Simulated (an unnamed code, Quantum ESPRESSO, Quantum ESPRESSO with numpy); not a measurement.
# Quantum ESPRESSO and the unnamed code on the carriers of Ca2SeO (invented, started as CuAu-ordered zincblende), part 3 of 5

Aim: do two plane-wave programs agree on the gap, masses and deformation potentials of Ca2SeO (invented, started as CuAu-ordered zincblende)?

Quantum ESPRESSO 7.5 and the unnamed code; DFT PBEsol, scalar-relativistic, plane waves, GBRV ultrasoft pseudopotentials (the session's first sound run).

So far, gap on the ground-state mesh (eV): step 2 (ground state, Quantum ESPRESSO) 1.83.

### 4. Effective masses, Quantum ESPRESSO

Central differences along 13 directions give the curvature at each extremum. Two step lengths are used, which the caption names.

bands.in

```
 &control
  verbosity = 'high'
    calculation='bands',
    prefix='x',
    outdir='./tmp',
    pseudo_dir='./pseudo',
 /
 &system
  nbnd = 26
    ibrav=0,
    nat=4,
    ntyp=3,
    ecutwfc=45.0,
    ecutrho=270.0,
    occupations='fixed',
 /
 &electrons
  diago_full_acc = .true.
  diago_thr_init = 1.0d-9
    conv_thr=1.0d-12,
    mixing_beta=0.7,
    electron_maxstep=100,
 /
ATOMIC_SPECIES
 O      15.9990  O.upf
 Se     78.9710  Se.upf
 Ca     40.0780  Ca.upf
CELL_PARAMETERS angstrom
     4.569272254    0.000000000    0.000000000
     0.000000000    4.569272254    0.000000000
     0.000000000    0.000000000    3.947501312
ATOMIC_POSITIONS crystal
 O      0.000000000   0.000000000   0.000000000
 Se     0.500000000   0.500000000   0.500000000
 Ca     0.000000000   0.500000000   0.000000000
 Ca     0.500000000   0.000000000   1.000000000
K_POINTS crystal
 159
   0.000000000  0.000000000  0.000000000 1
   0.005817778  0.000000000  0.000000000 1
   0.000000000  0.005817778  0.000000000 1
   0.000000000  0.000000000  0.005026115 1
   0.004113790  0.004113790  0.000000000 1
   0.004113790 -0.004113790  0.000000000 1
   0.004113790  0.000000000  0.003554000 1
   0.004113790  0.000000000 -0.003554000 1
      [... 151 more points cut here ...]
```

On the command line:

```sh
$ OMP_NUM_THREADS=1 mpirun -n 4 pw.x -nk 4 -in bands.in > bands.out
```

What it wrote:

```text
[banner, memory and clock lines left out]
Program PWSCF v.7.5

     Atomic positions and unit cell read from directory:
     ./tmp/x.save/

     Message from routine setup:
     using ibrav=0 with symmetry is DISCOURAGED, use correct ibrav instead

     G-vector sticks info

     bravais-lattice index     =            0
     lattice parameter (alat)  =       8.6347  a.u.
     unit-cell volume          =     556.1769 (a.u.)^3
     number of atoms/cell      =            4
     number of atomic types    =            3
     number of electrons       =        32.00
     number of Kohn-Sham states=           26
     kinetic-energy cutoff     =      45.0000  Ry
     charge density cutoff     =     270.0000  Ry
     Exchange-correlation= SLA  PW   PSX  PSC
                           (   1   4  10   8   0   0   0)

     celldm(1)=   8.634673  celldm(2)=   0.000000  celldm(3)=   0.000000
     celldm(4)=   0.000000  celldm(5)=   0.000000  celldm(6)=   0.000000

     crystal axes: (cart. coord. in units of alat)
               a(1) = (   1.000000   0.000000   0.000000 )
               a(2) = (   0.000000   1.000000   0.000000 )
               a(3) = (   0.000000   0.000000   0.863923 )

     reciprocal axes: (cart. coord. in units 2 pi/alat)
               b(1) = (  1.000000  0.000000  0.000000 )
               b(2) = (  0.000000  1.000000  0.000000 )
               b(3) = (  0.000000  0.000000  1.157510 )

     PseudoPot. # 1 for O  read from file:
     ./pseudo/O.upf
     Pseudo is Ultrasoft + core correction, Zval =  6.0
     Using radial grid of  737 points,  5 beta functions with:
                l(1) =   0
                l(2) =   0
                l(3) =   1
                l(4) =   1
                l(5) =   2
     Q(r) pseudized with  8 coefficients,  rinner =    0.900   0.900   0.900
                                                       0.900   0.900

     PseudoPot. # 2 for Se read from file:
     ./pseudo/Se.upf
     Pseudo is Ultrasoft + core correction, Zval =  6.0
     Using radial grid of  877 points,  6 beta functions with:
                l(1) =   0
                l(2) =   0
                l(3) =   1
                l(4) =   1
                l(5) =   2
                l(6) =   2
     Q(r) pseudized with  8 coefficients,  rinner =    1.300   1.300   1.300
                                                       1.300   1.300

     PseudoPot. # 3 for Ca read from file:
     ./pseudo/Ca.upf
     Pseudo is Ultrasoft + core correction, Zval = 10.0
     Using radial grid of  845 points,  6 beta functions with:
                l(1) =   0
                l(2) =   0
                l(3) =   1
                l(4) =   1
                l(5) =   2
                l(6) =   2
     Q(r) pseudized with  8 coefficients,  rinner =    1.500   1.500   1.500
                                                       1.500   1.500

     atomic species   valence    mass     pseudopotential
     O                 6.00    15.99900     O ( 1.00)
     Se                6.00    78.97100     Se( 1.00)
     Ca               10.00    40.07800     Ca( 1.00)

     16 Sym. Ops., with inversion, found

   Cartesian axes

     site n.     atom                  positions (alat units)
         1        O      tau(   1) = (   0.0000000   0.0000000   0.0000000  )
         2        Se     tau(   2) = (   0.5000000   0.5000000   0.4319617  )
         3        Ca     tau(   3) = (   0.0000000   0.5000000   0.0000000  )
         4        Ca     tau(   4) = (   0.5000000   0.0000000   0.8639234  )

   Crystallographic axes

     site n.     atom                  positions (cryst. coord.)
         1        O      tau(   1) = (  0.0000000  0.0000000  0.0000000  )
         2        Se     tau(   2) = (  0.5000000  0.5000000  0.5000000  )
         3        Ca     tau(   3) = (  0.0000000  0.5000000  0.0000000  )
         4        Ca     tau(   4) = (  0.5000000  0.0000000  1.0000000  )

     number of k points=   159
                       cart. coord. in units 2pi/alat
        k(    1) = (   0.0000000   0.0000000   0.0000000), wk =   0.0125786
        k(    2) = (   0.0058178   0.0000000   0.0000000), wk =   0.0125786
        k(    3) = (   0.0000000   0.0058178   0.0000000), wk =   0.0125786
        k(    4) = (   0.0000000   0.0000000   0.0058178), wk =   0.0125786
        k(    5) = (   0.0041138   0.0041138   0.0000000), wk =   0.0125786
        k(    6) = (   0.0041138  -0.0041138   0.0000000), wk =   0.0125786
        [...]

                       cryst. coord.
        k(    1) = (   0.0000000   0.0000000   0.0000000), wk =   0.0125786
        k(    2) = (   0.0058178   0.0000000   0.0000000), wk =   0.0125786
        k(    3) = (   0.0000000   0.0058178   0.0000000), wk =   0.0125786
        k(    4) = (   0.0000000   0.0000000   0.0050261), wk =   0.0125786
        k(    5) = (   0.0041138   0.0041138   0.0000000), wk =   0.0125786
        k(    6) = (   0.0041138  -0.0041138   0.0000000), wk =   0.0125786
        [...]

     Dense  grid:    41667 G-vectors     FFT dimensions: (  45,  45,  40)

     Smooth grid:    22707 G-vectors     FFT dimensions: (  40,  40,  32)

     Check: negative core charge=   -0.000002

     The potential is recalculated from file :
     ./tmp/x.save/charge-density

     Starting wfcs are   28 randomized atomic wfcs

     Band Structure Calculation
     Davidson diagonalization with overlap

     Computing kpt #:     1  of    40 on this pool

     Computing kpt #:     2  of    40 on this pool

     Computing kpt #:     3  of    40 on this pool

     Computing kpt #:     4  of    40 on this pool

     Computing kpt #:     5  of    40 on this pool

     Computing kpt #:     6  of    40 on this pool

     Computing kpt #:     7  of    40 on this pool

     Computing kpt #:     8  of    40 on this pool

     Computing kpt #:     9  of    40 on this pool

     Computing kpt #:    10  of    40 on this pool

     Computing kpt #:    11  of    40 on this pool

     Computing kpt #:    12  of    40 on this pool

     Computing kpt #:    13  of    40 on this pool

     Computing kpt #:    14  of    40 on this pool

     Computing kpt #:    15  of    40 on this pool

     Computing kpt #:    16  of    40 on this pool

[...]
Computing kpt #:    33  of    40 on this pool

     Computing kpt #:    34  of    40 on this pool

     Computing kpt #:    35  of    40 on this pool

     Computing kpt #:    36  of    40 on this pool

     Computing kpt #:    37  of    40 on this pool

     Computing kpt #:    38  of    40 on this pool

     Computing kpt #:    39  of    40 on this pool

     Computing kpt #:    40  of    40 on this pool

     ethr =  1.00E-09,  avg # of iterations = 42.6

     End of band structure calculation

          k = 0.0000 0.0000 0.0000 (  2771 PWs)   bands (ev):

   -32.6417 -32.5293 -14.0132 -14.0132 -13.7907 -13.6720 -13.4891 -13.4891
    -9.0511  -5.5488   4.8373   4.8373   5.4087   6.0668   6.0668   6.2705
     8.0994   9.3598   9.4801   9.7757  10.6845  10.6845  13.1022  13.1022
    13.6329  13.6404

          k = 0.0058 0.0000 0.0000 (  2783 PWs)   bands (ev):

   -32.6417 -32.5293 -14.0132 -14.0132 -13.7907 -13.6720 -13.4892 -13.4891
    -9.0509  -5.5488   4.8368   4.8374   5.4087   6.0659   6.0665   6.2703
     8.0997   9.3603   9.4809   9.7762  10.6846  10.6851  13.1020  13.1025
    13.6329  13.6405

          k = 0.0000 0.0058 0.0000 (  2783 PWs)   bands (ev):

   -32.6417 -32.5293 -14.0132 -14.0132 -13.7907 -13.6720 -13.4892 -13.4891
    -9.0509  -5.5488   4.8368   4.8374   5.4087   6.0659   6.0665   6.2703
     8.0997   9.3603   9.4809   9.7762  10.6846  10.6851  13.1020  13.1025
    13.6329  13.6405

          k = 0.0000 0.0000 0.0058 (  2771 PWs)   bands (ev):

   -32.6417 -32.5293 -14.0132 -14.0132 -13.7907 -13.6720 -13.4891 -13.4891
    -9.0511  -5.5487   4.8373   4.8373   5.4076   6.0666   6.0666   6.2697
     8.1008   9.3598   9.4813   9.7761  10.6849  10.6849  13.1020  13.1020
    13.6329  13.6405

     [... levels at further points cut ...]
          k = 0.0336-0.5336-0.6123 (  2850 PWs)   bands (ev):

   -32.5856 -32.5739 -13.9331 -13.8662 -13.8382 -13.8280 -13.8065 -13.5935
    -8.4634  -5.1014   3.0725   3.8602   4.5422   4.7834   5.4355   6.0453
    10.5937  10.6400  10.7647  11.9215  12.0989  12.5105  12.8010  12.8367
    13.1393  14.1128

     XML data file, pseudopotentials, collected wavefunctions
```

Numbers from this step:

| Quantity | Value |
| --- | --- |
| gap | 1.829 eV |
| least direct gap at the extrema | 1.829 eV |

Principal masses from central differences at 0.008 and 0.03 1/Å; none where several bands meet, where no mass tensor could be fitted or where the gap at the point is too small for a parabola; 0.04 and 0.08 1/Å away from Γ, extrapolated to zero step, since the plane-wave count jumps with k. Band extrema:

```tsv
band	point	k1	k2	k3	valleys in the zone	degeneracy	E - E_VBM (eV)	direct gap there (eV)	m1 (m_e)	m2 (m_e)	m3 (m_e)	DOS mass of one valley (m_e)	conductivity mass (m_e)	non-parabolicity (1/eV)
conduction	Γ	0	0	0	1	1	1.829	1.829	0.177	0.739	0.739	0.459	0.359	-
valence	Γ	0	0	0	1	1	0	1.829	0.295	1.05	1.05	0.688	0.567	-
valence	R	0	-0.5	-0.5	2	1	-0.2022	4.512	0.704	1.13	1.6	1.09	1.03	-
```

Cartesian directions of the cell. Directional masses, by row:

```tsv
band	point	branch from the edge	offset from the edge (eV)	m along 100 (m_e)	m along 010 (m_e)	m along 001 (m_e)	m along 110 (m_e)	m along 101 (m_e)	m along 011 (m_e)	m along 111 (m_e)
conduction	Γ	1	0	0.739	0.739	0.177	0.738	0.286	0.286	0.359
valence	Γ	1	0	1.05	1.05	0.295	1.05	0.461	0.461	0.566
valence	R	1	0	0.704	1.6	1.13	0.978	0.869	1.33	1.03
```

The refined gap is 1.829 eV, within a few meV of the value on the ground-state mesh.

### 5. Transport from the interpolated bands, Quantum ESPRESSO

The bands are interpolated by star functions and summed on a fine mesh. With rigid bands and one relaxation time τ, the Seebeck coefficient is free of τ and the conductivities scale with it.

This step: DFT PBEsol, scalar-relativistic, plane waves, GBRV ultrasoft pseudopotentials (Quantum ESPRESSO with numpy post-processing).

Numbers from this step:

```yaml
hole_density_of_states_mass_at_300_k: 0.798 m_e, all valleys
electron_density_of_states_mass_at_300_k: 0.464 m_e, all valleys; rough where light
gap_used: 1.829 eV
```

Mean of the diagonal. Seebeck coefficient against n-type doping:

```tsv
n-type doping (cm^-3)	300 K (μV/K)	600 K (μV/K)	900 K (μV/K)
1.0e17	-591	-685	-741
1.0e18	-394	-487	-543
3.0e18	-301	-393	-449
1.0e19	-204	-292	-346
3.0e19	-127	-204	-256
1.0e20	-65.6	-122	-165
3.0e20	-34.8	-68.1	-98.7
1.0e21	-17.2	-34.5	-51.1
```

Mean of the diagonal. Seebeck coefficient against p-type doping:

```tsv
p-type doping (cm^-3)	300 K (μV/K)	600 K (μV/K)	900 K (μV/K)
1.0e17	667	822	934
1.0e18	469	624	736
3.0e18	376	529	641
1.0e19	277	428	538
3.0e19	194	338	446
1.0e20	121	251	348
3.0e20	88.4	192	268
1.0e21	84.7	146	194
```

Settings: bands on 12×12×14 points, 1445 star functions (5 a point), sums on 70×70×81; no shift of the gap.

### 6. Deformation potentials, Quantum ESPRESSO

Levels of different cells share no zero. Differences between bands need none; single edges are taken against the potential at the nuclei and a deep semicore band.

Numbers from this step:

```
modulus for uniform scaling (Voigt)     : 68 GPa
conduction volume potential             : 5.172 eV, from the deepest semicore band
valence volume potential                : 4.115 eV, from the deepest semicore band
longitudinal constants                  : 159.6, 159.6, 98.4 GPa, along x, y and z of the run's Cartesian frame, ions relaxed
effective acoustic potentials           : 5.04, 4.44 eV, electrons and holes, as the scattering model takes them: the volume part, with a shear part where a uniaxial potential or b and d were obtained; below cubic symmetry the r.m.s. over the strain directions that were run, each counted once
bulk modulus                            : 61.2 GPa
volume deformation potential of the gap : 1.057 eV, dE_gap/dlnV
pressure coefficient of the gap         : -21.1 meV/GPa
```

Central differences at +-0.01; hydro per unit volume strain; mean over a degenerate set; potential at the nuclei: smooth potential under a Gaussian of 0.2 Å, mean over atoms; neither reference gives absolute potentials. Deformation, by row:

```tsv
strain	band	point	kx (Å⁻¹)	ky (Å⁻¹)	kz (Å⁻¹)	dE/d(strain), from the electrostatic potential at the nuclei (eV)	the same from the deepest semicore band (eV)	lowest branch less the mean (eV)	highest branch less the mean (eV)
hydro	conduction	Γ	0	0	0	4.085	5.172	-	-
hydro	valence	Γ	0	0	0	3.027	4.115	-	-
xx	conduction	Γ	0	0	0	5.695	6.944	-	-
xx	valence	Γ	0	0	0	5.029	6.278	-	-
zz	conduction	Γ	0	0	0	0.865	1.603	-	-
zz	valence	Γ	0	0	0	-0.963	-0.225	-	-
```

One per cent more volume, by uniform scaling, moves the gap of 1.83 eV by +11 meV.

(Part 3 of 5 ends here.)

[Launcher and loader lines and one remark on files are left out of these logs.]

[Logs are printed without paths, hosts, clocks, repeated set-up lines and the standing remarks that a program may print on its own settings, such as how far it seeks lower states.]

[Hosts, paths, dates, database ids (printed as entryN), source tags and the programs' standing remarks are cut or masked in the printed files.]
